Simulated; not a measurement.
# I(V) of Co(0001) / 3 layers hBN / Co(0001), part 2 of 3

How does Co(0001) / 3 layers hBN / Co(0001) conduct as the bias rises, and where does the voltage fall?

unnamed code; plane-wave DFT, PBE+D3(BJ), PAW files, collinear spin; relaxation of a short slab with its lowest layers held; PAW set soft_1 (the session's first sound run).

So far. Step 2 (Relaxation of a short slab): The largest force component on a free atom ends at 0.015 eV/Å, under the tolerance of 0.03, after 7 steps.

**3. The bias sweep**

Bulk layers are now laid under and over the relaxed middle, so that the leads repeat exactly. The density is solved on a 9×9 mesh with one point along the slab's normal, since vacuum closes the cell; the transmission takes a finer 24×24 mesh, because tunnelling weighs small parts of the zone. The current is taken at 300 K, and the energy step of 0.036 eV resolves that Fermi function; the density is filled with the wider smearing of 0.1 eV, which the coarser mesh needs. The outer part of each lead acts as a reservoir.

This step: plane-wave DFT, PBE, PAW files, collinear spin; density and current solved under bias between two reservoirs (Landauer), middle relaxed in a short slab, bulk layers laid on; PAW set soft_1.

System of this step: Co(0001) / 3 layers hBN / Co(0001). The cell holds 31 atoms: 25 Co, 3 N and 3 B. Cell: a = 2.505 Å, b = 2.505 Å, c = 71.260 Å, α = 90.0°, β = 90.0°, γ = 120.0°. It derives from BN and Co. Regions: left lead, 13 atoms (13 Co); barrier, 6 atoms (3 N and 3 B); right lead, 12 atoms (12 Co). Vacuum lies along c.

Contents of input.yaml:

```yaml
crystal:
  lattice:
    - [2.5054, 0.0, 0.0]
    - [-1.2527, 2.1697400466, 0.0]
    - [0.0, 0.0, 71.259678537]
  atoms:
    - { symbol: Co, position: [0.0, 0.0, 0.0982322703], spin: 2.0 }
    - { symbol: Co, position: [0.3333333333, 0.6666666667, 0.1269252147], spin: 2.0 }
    - { symbol: Co, position: [0.0, 0.0, 0.1556181592], spin: 2.0 }
    - { symbol: Co, position: [0.3333333333, 0.6666666667, 0.1843111037], spin: 2.0 }
    - { symbol: Co, position: [0.0, 0.0, 0.2130040482], spin: 2.0 }
    - { symbol: Co, position: [0.3333333333, 0.6666666667, 0.2416969927], spin: 2.0 }
    - { symbol: Co, position: [0.0, 0.0, 0.2703899371], spin: 2.0 }
    - { symbol: Co, position: [0.3333333333, 0.6666666667, 0.2990828816], spin: 2.0 }
    - { symbol: Co, position: [0.0, 0.0, 0.3277758261], spin: 2.0 }
    - { symbol: Co, position: [0.3333333333, 0.6666666667, 0.3564687706], spin: 2.0 }
    - { symbol: Co, position: [0.0, 0.0, 0.3851617151], spin: 2.0 }
    - { symbol: Co, position: [0.3333333333, 0.6666666667, 0.4132452011], spin: 2.0 }
    - { symbol: Co, position: [0.0, 0.0, 0.4402697233], spin: 2.0 }
    - { symbol: "N", position: [0.0, 0.0, 0.4699029192] }
    - { symbol: B, position: [0.3333333333, 0.6666666667, 0.4681858355] }
    - { symbol: "N", position: [0.3333333333, 0.6666666667, 0.5140267905] }
    - { symbol: B, position: [0.0, 0.0, 0.5140335911] }
    - { symbol: "N", position: [0.0, 0.0, 0.5582142962] }
    - { symbol: B, position: [0.3333333333, 0.6666666667, 0.5599311729] }
    - { symbol: Co, position: [0.0, 0.0, 0.5878586483], spin: 2.0 }
    - { symbol: Co, position: [0.3333333333, 0.6666666667, 0.6148382849], spin: 2.0 }
    - { symbol: Co, position: [0.0, 0.0, 0.6435312294], spin: 2.0 }
    - { symbol: Co, position: [0.3333333333, 0.6666666667, 0.6722241739], spin: 2.0 }
    - { symbol: Co, position: [0.0, 0.0, 0.7009171184], spin: 2.0 }
    - { symbol: Co, position: [0.3333333333, 0.6666666667, 0.7296100629], spin: 2.0 }
    - { symbol: Co, position: [0.0, 0.0, 0.7583030073], spin: 2.0 }
    - { symbol: Co, position: [0.3333333333, 0.6666666667, 0.7869959518], spin: 2.0 }
    - { symbol: Co, position: [0.0, 0.0, 0.8156888963], spin: 2.0 }
    - { symbol: Co, position: [0.3333333333, 0.6666666667, 0.8443818408], spin: 2.0 }
    - { symbol: Co, position: [0.0, 0.0, 0.8730747853], spin: 2.0 }
    - { symbol: Co, position: [0.3333333333, 0.6666666667, 0.9017677297], spin: 2.0 }
magnetization:
  spin_polarized: true
kpoints:
  mp_grid: { grid: [9, 9, 1] }
hamiltonian:
  xc: pbe
  pseudopotentials: { kind: paw, paw: { folder: soft_1 } }
scf:
  occupations: { method: fermi_dirac, width: 0.1 }
  max_iter: 80
output:
  current_voltage:
    leads: [[4, 6], [25, 27]]
    bias: [0.25, 0.5, 1.0]
    kmesh: [24, 24]
    de: 0.036
    electrode_ends: [12, 19]
  write_potential: true
  write_density: true
  volumetric_format: npy
  elf: true
```

Launch:

```sh
$ dft run input.yaml --threads 4 --pin off --max-ram 15360MiB --backend cpu --events-out ev --progress --plain --runs-dir out
```

Numbers of over 12 decimals in the logs are rounded to 6 here.

Log:

```text
[...]
Crystal: 31 atoms, lattice volume = 387.372 Å³
Basis set: ecut = 420 eV, 7541 PW (Γ)
Bands: 300, of which v1, the nominal top of the filled ones, is band 225 counted from 1 (224 counted from 0)
Symmetry: 6 space group operations
[...]
k-points: 12 of 81 (time reversal used)
[...]
Starting moments: Σ|m| = 50 μB on 25 of 31 sites
[...]
SCF iter   1: F=—  HF=-129773.682819 eV  |F-HF|=—  |Δ(HF+E_count)|=         —  Δρ=5.79e-2 (↑4.37e-2 ↓5.79e-2)  dr2=6.27e1  dr2_m=1.02e0  M=43.952 μB ∫|m|=45.850 μB  β_m=0.30  ethr=3.10e-3  ⟨swp⟩=6.3  Hψ=27896  notcnv=0  defer=526
[...]
SCF iter  16: F=-129778.664489 eV  HF=-129778.664489 eV  |F-HF|=3.69e-8  |Δ(HF+E_count)|=   3.41e-8  Δρ=1.24e-6 (↑8.55e-7 ↓1.24e-6)  dr2=3.97e-8  dr2_m=1.28e-9  M=39.494 μB ∫|m|=43.946 μB  ethr=2.23e-11  ⟨swp⟩=11.8  Hψ=38065  notcnv=0
SCF 1 converged in 16 iterations: F = -129778.664489 eV  dr2 = 3.97e-8
[...]
bias +0 V, iteration  1: dr2 1.53e-1 eV, mean Fermi level 13.3414 eV
bias +0 V, iteration  2: dr2 6.54e-2 eV, mean Fermi level 13.3432 eV
bias +0 V, iteration  3: dr2 6.95e-3 eV, mean Fermi level 13.3406 eV
bias +0 V, iteration  4: dr2 3.14e-3 eV, mean Fermi level 13.3462 eV
bias +0 V, iteration  5: dr2 1.61e-3 eV, mean Fermi level 13.3434 eV
bias +0 V, iteration  6: dr2 1.37e-4 eV, mean Fermi level 13.3427 eV
bias +0 V, iteration  7: dr2 4.10e-5 eV, mean Fermi level 13.3426 eV
bias +0 V, iteration  8: dr2 1.18e-5 eV, mean Fermi level 13.3433 eV
bias +0 V, iteration  9: dr2 6.79e-6 eV, mean Fermi level 13.3434 eV
bias +0 V, iteration 10: dr2 3.70e-6 eV, mean Fermi level 13.3433 eV
bias +0 V, iteration 11: dr2 2.21e-6 eV, mean Fermi level 13.3433 eV
bias +0 V, iteration 12: dr2 3.51e-7 eV, mean Fermi level 13.3433 eV
bias +0 V, iteration 13: dr2 1.35e-8 eV, mean Fermi level 13.3433 eV
bias +0.25 V, iteration  1: dr2 3.62e2 eV, mean Fermi level 13.3370 eV
bias +0.25 V, iteration  2: dr2 1.49e2 eV, mean Fermi level 13.3407 eV
bias +0.25 V, iteration  3: dr2 8.84e-1 eV, mean Fermi level 13.3396 eV
bias +0.25 V, iteration  4: dr2 2.10e-2 eV, mean Fermi level 13.3386 eV
bias +0.25 V, iteration  5: dr2 1.42e-2 eV, mean Fermi level 13.3420 eV
bias +0.25 V, iteration  6: dr2 6.40e-2 eV, mean Fermi level 13.3370 eV
bias +0.25 V, iteration  7: dr2 4.24e-2 eV, mean Fermi level 13.3407 eV
bias +0.25 V, iteration  8: dr2 1.16e-3 eV, mean Fermi level 13.3391 eV
bias +0.25 V, iteration  9: dr2 1.30e-2 eV, mean Fermi level 13.3404 eV
bias +0.25 V, iteration 10: dr2 4.85e-4 eV, mean Fermi level 13.3396 eV
bias +0.25 V, iteration 11: dr2 1.09e-4 eV, mean Fermi level 13.3398 eV
bias +0.25 V, iteration 12: dr2 4.21e-5 eV, mean Fermi level 13.3397 eV
bias +0.25 V, iteration 13: dr2 6.95e-6 eV, mean Fermi level 13.3399 eV
bias +0.25 V, iteration 14: dr2 1.13e-6 eV, mean Fermi level 13.3397 eV
bias +0.25 V, iteration 15: dr2 1.72e-6 eV, mean Fermi level 13.3397 eV
bias +0.25 V, iteration 16: dr2 7.24e-7 eV, mean Fermi level 13.3397 eV
bias +0.25 V, iteration 17: dr2 2.00e-7 eV, mean Fermi level 13.3397 eV
bias +0.25 V, iteration 18: dr2 1.06e-8 eV, mean Fermi level 13.3397 eV
bias +0.5 V, iteration  1: dr2 6.05e-6 eV, mean Fermi level 13.3362 eV
bias +0.5 V, iteration  2: dr2 5.27e-7 eV, mean Fermi level 13.3361 eV
bias +0.5 V, iteration  3: dr2 2.73e-6 eV, mean Fermi level 13.3361 eV
bias +0.5 V, iteration  4: dr2 2.24e-6 eV, mean Fermi level 13.3361 eV
bias +0.5 V, iteration  5: dr2 2.86e-7 eV, mean Fermi level 13.3361 eV
bias +0.5 V, iteration  6: dr2 7.70e-8 eV, mean Fermi level 13.3360 eV
bias +1 V, iteration  1: dr2 3.46e-5 eV, mean Fermi level 13.3288 eV
bias +1 V, iteration  2: dr2 6.74e-5 eV, mean Fermi level 13.3288 eV
bias +1 V, iteration  3: dr2 5.67e-5 eV, mean Fermi level 13.3289 eV
bias +1 V, iteration  4: dr2 9.46e-5 eV, mean Fermi level 13.3289 eV
bias +1 V, iteration  5: dr2 1.73e-5 eV, mean Fermi level 13.3291 eV
bias +1 V, iteration  6: dr2 9.19e-6 eV, mean Fermi level 13.3290 eV
bias +1 V, iteration  7: dr2 1.39e-6 eV, mean Fermi level 13.3290 eV
bias +1 V, iteration  8: dr2 2.38e-7 eV, mean Fermi level 13.3290 eV
bias +1 V, iteration  9: dr2 1.31e-7 eV, mean Fermi level 13.3290 eV
bias +1 V, iteration 10: dr2 3.80e-8 eV, mean Fermi level 13.3290 eV
transmission: 540 of 5368 steps passed
transmission: 1076 of 5368 steps passed
[...]
transmission: 5368 of 5368 steps passed
[...]
SCF converged after 16 iterations
Magnetization: 39.4935 μB (244.2468 up, 204.7532 down)
Absolute magnetization: 43.9955 μB (∫|ρ↑−ρ↓|, with the PAW one-centre terms)
[...]
Per-site moments (μB) at R_I (Å): [(1.770652, 1.033141), (1.689210, 1.033141), (1.650470, 1.033141), (1.659122, 1.033141), (1.655043, 1.033141), (1.653158, 1.033141), (1.656573, 1.033141), (1.660625, 1.033141), (1.654562, 1.033141), (1.663819, 1.033141), (1.643957, 1.018568), (1.633157, 0.993508), (1.564836, 0.871056), (0.00703676, 0.598809), (-0.00952223, 0.598809), (0.000890525, 0.596679), (-8.448967659679348e-5, 0 [...]
Free energy (F): -129778.664489 eV
[...]
Internal energy: -129777.847512 eV  (E = F + TS)
E sigma→0 (E₀):  -129778.256000 eV
Entropy (-TS):   -0.816977 eV (-26.354 meV/atom)
Fermi energy:    13.338763 eV
[...]
--- Band table (eV; the first three rows and the last of 24) ---
  k-point 0 ↑: bands = [... 221 lower, 11.7952, 11.9019, 11.9019, 11.9482, 11.9500, 11.9500, 12.0454, 12.0454, ... 71 higher]
  k-point 1 ↑: bands = [... 221 lower, 11.5973, 11.6881, 11.7116, 11.7146, 11.7519, 11.8169, 11.8571, 11.8638, ... 71 higher]
  k-point 2 ↑: bands = [... 221 lower, 11.7308, 11.7369, 11.7585, 11.7906, 11.8161, 11.8950, 11.9130, 11.9348, ... 71 higher]
  k-point 11 ↓: bands = [... 221 lower, 14.2692, 14.2788, 14.2819, 14.2946, 14.2970, 14.2981, 14.3198, 14.3252, ... 71 higher]
--- Current–voltage curve ---
  leads      : [4, 6] from 7.00 to 27.45 and [25, 27] from 43.81 to 64.26 Å, reservoirs outside 20.01 and 51.25
  electrodes : end at 31.37 and 41.89 Å
  density    : 322 bands, filled at a thermal energy of 1.000e-1 eV; current at 300 K
  bias (V)   current (A)   every other point   every other energy   edges, levels   drop (V)   electrons moved   misfit (meV)   iterations
        +0      0.0000e0            0.0000e0             0.0000e0        0.0000e0     +0.000            0.00e0           21.1   13
     +0.25     7.7629e-9           7.6285e-9            7.7858e-9       4.1508e-9     +0.250           1.94e-3           20.9   18
      +0.5     1.4610e-8           1.4723e-8            1.4615e-8       1.9706e-9     +0.499           3.88e-3           21.1   6
        +1     2.6087e-8           2.6238e-8            2.6334e-8       9.4144e-9     +0.998           7.76e-3           21.3   10
  At 0 V the conductance is 3.1426e-8 S, 5.7810e11 S/m².
```

Elapsed: 43 min, on 4 threads of Arm Neoverse V1, shared host; peak memory 5 GiB; 2.7 h of CPU time.

This step gave:

```yaml
free_energy: -129778.6645 eV
energy_at_zero_smearing: -129778.2560 eV
fermi_energy: 13.34 eV
magnetization: 39.49 μB
absolute_magnetization: 44.00 μB
conductance_at_0_v: 5.78e11 S/m²
conductance_at_0_v_per_cell: 4.06e-4 G₀
current_at_0p25_v: 7.76e-9 A
voltage_drop_at_0p25_v: 0.2495 V
current_at_0p5_v: 1.46e-8 A
voltage_drop_at_0p5_v: 0.4991 V
current_at_1_v: 2.61e-8 A
voltage_drop_at_1_v: 0.9981 V
cell_area: 5.436 Å²
i_v_at_the_lowest_positive_bias_per_cell: 4.01e-4 G₀
```

Cell area 5.436 Å². Current through one cell against bias:

| bias (V) | I (nA) | current ampere up (nA) | current_ampere down (nA) |
| --- | --- | --- | --- |
| 0.000 | 0 | 0 | 0 |
| 0.250 | 7.76 | 5.79 | 1.97 |
| 0.500 | 14.6 | 11.3 | 3.30 |
| 1.000 | 26.1 | 21.2 | 4.93 |

Curves for up to five of the biases; the window between the two Fermi levels is ±V/2. The transmission per spin, zone mean, spin up by energy, zero at the mean Fermi level; read off at these points:

| energy (eV) | 0 V | 0.25 V | 0.5 V | 1 V |
| --- | --- | --- | --- | --- |
| -0.792 | - | - | - | 3.3e-4 |
| -0.720 | - | - | - | 4.1e-4 |
| -0.648 | - | - | - | 4.3e-4 |
| -0.612 | - | - | - | 3.7e-4 |
| -0.540 | - | - | 0.00123 | 4.3e-4 |
| -0.468 | - | - | 5.3e-4 | 4.8e-4 |
| -0.396 | - | 6.0e-4 | 5.3e-4 | 5.1e-4 |
| -0.360 | - | 6.0e-4 | 5.8e-4 | 5.4e-4 |
| -0.288 | 6.3e-4 | 6.0e-4 | 5.8e-4 | 5.5e-4 |
| -0.216 | 6.2e-4 | 6.2e-4 | 5.7e-4 | 5.4e-4 |
| -0.144 | 6.1e-4 | 6.1e-4 | 5.7e-4 | 5.7e-4 |
| -0.108 | 6.2e-4 | 6.1e-4 | 5.9e-4 | 5.5e-4 |
| -0.036 | 6.1e-4 | 6.0e-4 | 5.9e-4 | 5.4e-4 |
| 0.000 | 6.1e-4 | 6.0e-4 | 5.9e-4 | 5.4e-4 |
| 0.036 | 6.0e-4 | 5.9e-4 | 5.9e-4 | 5.2e-4 |
| 0.108 | 6.0e-4 | 5.9e-4 | 5.7e-4 | 5.3e-4 |
| 0.144 | 5.9e-4 | 5.9e-4 | 5.8e-4 | 5.5e-4 |
| 0.216 | 5.9e-4 | 5.9e-4 | 5.8e-4 | 5.5e-4 |
| 0.288 | 6.0e-4 | 5.8e-4 | 5.8e-4 | 5.5e-4 |
| 0.360 | - | 5.9e-4 | 5.7e-4 | 5.4e-4 |
| 0.396 | - | 5.9e-4 | 5.6e-4 | 5.4e-4 |
| 0.468 | - | - | 5.6e-4 | 5.4e-4 |
| 0.540 | - | - | 5.7e-4 | 5.4e-4 |
| 0.612 | - | - | - | 5.4e-4 |
| 0.648 | - | - | - | 5.4e-4 |
| 0.720 | - | - | - | 5.3e-4 |
| 0.792 | - | - | - | 5.4e-4 |

Curves for up to five of the biases; the window between the two Fermi levels is ±V/2. Transmission per spin, zone mean, spin down against energy, zero at the mean Fermi level; read off at these points:

| energy (eV) | 0 V | 0.25 V | 0.5 V | 1 V |
| --- | --- | --- | --- | --- |
| -0.792 | - | - | - | 2.6e-5 |
| -0.684 | - | - | - | 3.9e-5 |
| -0.576 | - | - | - | 7.6e-5 |
| -0.468 | - | - | 9.1e-5 | 7.2e-5 |
| -0.324 | - | 2.3e-4 | 2.2e-4 | 1.3e-4 |
| -0.216 | 2.9e-4 | 2.1e-4 | 1.4e-4 | 1.1e-4 |
| -0.180 | 3.2e-4 | 1.3e-4 | 1.6e-4 | 1.1e-4 |
| -0.108 | 2.4e-4 | 1.7e-4 | 1.6e-4 | 1.3e-4 |
| 0.000 | 1.6e-4 | 2.0e-4 | 1.8e-4 | 1.1e-4 |
| 0.108 | 2.5e-4 | 3.1e-4 | 1.6e-4 | 1.0e-4 |
| 0.144 | 2.9e-4 | 1.7e-4 | 1.6e-4 | 7.2e-5 |
| 0.216 | 2.2e-4 | 2.1e-4 | 1.8e-4 | 7.5e-5 |
| 0.324 | - | 2.3e-4 | 2.5e-4 | 1.6e-4 |
| 0.468 | - | - | 1.6e-4 | 2.7e-4 |
| 0.576 | - | - | - | 3.5e-4 |
| 0.684 | - | - | - | 5.2e-4 |
| 0.792 | - | - | - | 5.7e-4 |

Table of open channels of the leads at 0 V, zone mean by energy, zero at the Fermi level:

| energy (eV) | channels left up | channels_left down | channels right up | channels_right down |
| --- | --- | --- | --- | --- |
| -0.288 | 0.533 | 1.23 | 0.533 | 1.23 |
| -0.252 | 0.531 | 1.26 | 0.531 | 1.26 |
| -0.216 | 0.531 | 1.29 | 0.531 | 1.29 |
| -0.180 | 0.594 | 1.26 | 0.594 | 1.26 |
| -0.144 | 0.562 | 1.27 | 0.562 | 1.29 |
| -0.108 | 0.583 | 1.28 | 0.583 | 1.28 |
| -0.072 | 0.583 | 1.24 | 0.583 | 1.24 |
| -0.036 | 0.583 | 1.30 | 0.583 | 1.30 |
| 0.000 | 0.583 | 1.28 | 0.583 | 1.28 |
| 0.036 | 0.583 | 1.32 | 0.583 | 1.32 |
| 0.072 | 0.573 | 1.28 | 0.573 | 1.28 |
| 0.108 | 0.573 | 1.31 | 0.573 | 1.31 |
| 0.144 | 0.562 | 1.31 | 0.562 | 1.31 |
| 0.180 | 0.542 | 1.26 | 0.542 | 1.26 |
| 0.216 | 0.562 | 1.22 | 0.562 | 1.22 |
| 0.252 | 0.604 | 1.24 | 0.604 | 1.24 |
| 0.288 | 0.604 | 1.20 | 0.604 | 1.20 |

Table of Hartree potential energy less that at 0 V, planar mean by z:

| z (Å) | 0.25 V (eV) | 0.5 V (eV) | 1 V (eV) |
| --- | --- | --- | --- |
| 0.0 | -0.0037 | -0.007 | -0.0167 |
| 2.5 | 0.0555 | 0.111 | 0.223 |
| 5.0 | 0.111 | 0.223 | 0.446 |
| 7.5 | 0.121 | 0.243 | 0.485 |
| 10.0 | 0.122 | 0.243 | 0.486 |
| 12.5 | 0.121 | 0.243 | 0.486 |
| 15.0 | 0.121 | 0.243 | 0.486 |
| 17.5 | 0.121 | 0.242 | 0.485 |
| 20.0 | 0.121 | 0.243 | 0.485 |
| 22.5 | 0.121 | 0.243 | 0.486 |
| 25.0 | 0.121 | 0.243 | 0.486 |
| 27.5 | 0.121 | 0.243 | 0.486 |
| 30.0 | 0.121 | 0.242 | 0.484 |
| 32.5 | 0.114 | 0.229 | 0.458 |
| 35.0 | 0.0532 | 0.107 | 0.217 |
| 37.5 | -0.0189 | -0.0373 | -0.0719 |
| 40.0 | -0.115 | -0.230 | -0.458 |
| 42.5 | -0.129 | -0.258 | -0.516 |
| 45.0 | -0.128 | -0.257 | -0.514 |
| 47.5 | -0.129 | -0.257 | -0.514 |
| 50.0 | -0.128 | -0.257 | -0.514 |
| 52.5 | -0.128 | -0.256 | -0.512 |
| 55.0 | -0.128 | -0.256 | -0.513 |
| 57.5 | -0.129 | -0.257 | -0.514 |
| 60.0 | -0.129 | -0.257 | -0.514 |
| 62.5 | -0.129 | -0.258 | -0.514 |
| 65.0 | -0.129 | -0.259 | -0.518 |
| 67.5 | -0.0915 | -0.183 | -0.374 |
| 70.0 | -0.0333 | -0.0664 | -0.137 |

Spin density in the ca plane at fractional y = 1.000, with atoms of Co and N and B within 0.2 Å of it.

Ten even steps from '0' (0.0 e/Å³) to '9' (4.7 e/Å³), each cell a mean:
```
00000001540000000026300000000000000000000000
00000000110000000001000000000000000000000000
00000000000000000000000000000000000000000000
00000000000000000000000000000000000000000000
00000000000000000000000000000000000000000000
00000000000000000000000000000000000000000000
00000001320000000013200000000000000000000000
00000002970000000039500000000000000000000000
```
Columns run along c (16.0 Å, from fractional 0.34 to 0.57 of the cell), rows up along a (2.5 Å). Atoms in or near the plane, at fractional coordinates: Co at (0.39, 0.00), Co at (0.44, 0.00), N at (0.47, 0.00), B at (0.51, 0.00), N at (0.56, 0.00).

Valence density in the ca plane at fractional y = 1.000, with atoms of Co and N and B within 0.2 Å of it. It is the smooth field of the valence electrons, not physical close to the nuclei.

Values in e/Å³, 5 rows by 16 columns, each cell a mean:
```
 0  0  3 11  0  0  4 10  1  2  0  0  1  0  0  3
 0  1  0  1  0  1  1  1  0  1  0  0  1  0  0  1
 1  1  0  0  1  1  0  0  0  0  0  0  1  0  0  1
 0  0  1  3  0  0  1  2  1  1  0  0  1  0  0  1
 0  0  5 19  0  0  7 17  1  3  0  0  1  0  0  3
```
Columns run along c (16.0 Å, from fractional 0.34 to 0.57 of the cell), rows up along a (2.5 Å). Atoms in or near the plane, at fractional coordinates: Co at (0.39, 0.00), Co at (0.44, 0.00), N at (0.47, 0.00), B at (0.51, 0.00), N at (0.56, 0.00).

Electrostatic potential energy in the ca plane at fractional y = 1.000, with atoms of Co and N and B within 0.2 Å of it. With pseudopotentials it is smooth inside the atoms' cores, unlike the true potential.

Ten even steps from '0' (-34 eV) to '9' (16 eV), each cell a mean:
```
99971001699999610027720169999621279999500486
88985114898889841158863589999854689999744788
57898668987568986689887899999987899999977899
35899999985358998999877899999987899999877899
46899888986458988889877899999987899999977899
78986336898789852368875799999876799999866888
99972002799999720037840279999731389999611586
99971001699999600016710069999511179999400385
```
Columns run along c (16.0 Å, from fractional 0.36 to 0.58 of the cell; values clipped at the 3rd and 97th percentile), rows up along a (2.5 Å). Atoms in or near the plane, at fractional coordinates: Co at (0.39, 0.00), Co at (0.44, 0.00), N at (0.47, 0.00), B at (0.51, 0.00), N at (0.56, 0.00).

The biased cycles converged, and the potential of a lead differs from one period to the next by at most 21 meV, within some hundredths of an eV as wanted.

By hand: at 1 V the transmission averages 3.3e-4 per spin between −V/2 and V/2, so I ≈ G0 T V = 7.748×10⁻⁵ S × 3.3e-4 × 1 V = 2.6e-8 A, against 2.6e-8 A from the program's sum.

**4. Slope of the curve**

This step: plane-wave DFT, PBE, PAW files, collinear spin; density and current solved under bias between two reservoirs (Landauer), differences of the sweep; PAW set soft_1.

The dI/dV by differences by bias:

| bias (V) | dI/dV by differences (G0 a cell) |
| --- | --- |
| 0.125 | 4.0e-4 |
| 0.375 | 3.5e-4 |
| 0.750 | 3.0e-4 |

[end of part 2 of 3]

[Logs are printed without paths, hosts, clocks, repeated set-up lines and the standing remarks that a program may print on its own settings, such as how far it seeks lower states.]

[Hosts, paths, dates, database ids (printed as entryN), source tags and the programs' standing remarks are cut or masked in the printed files.]
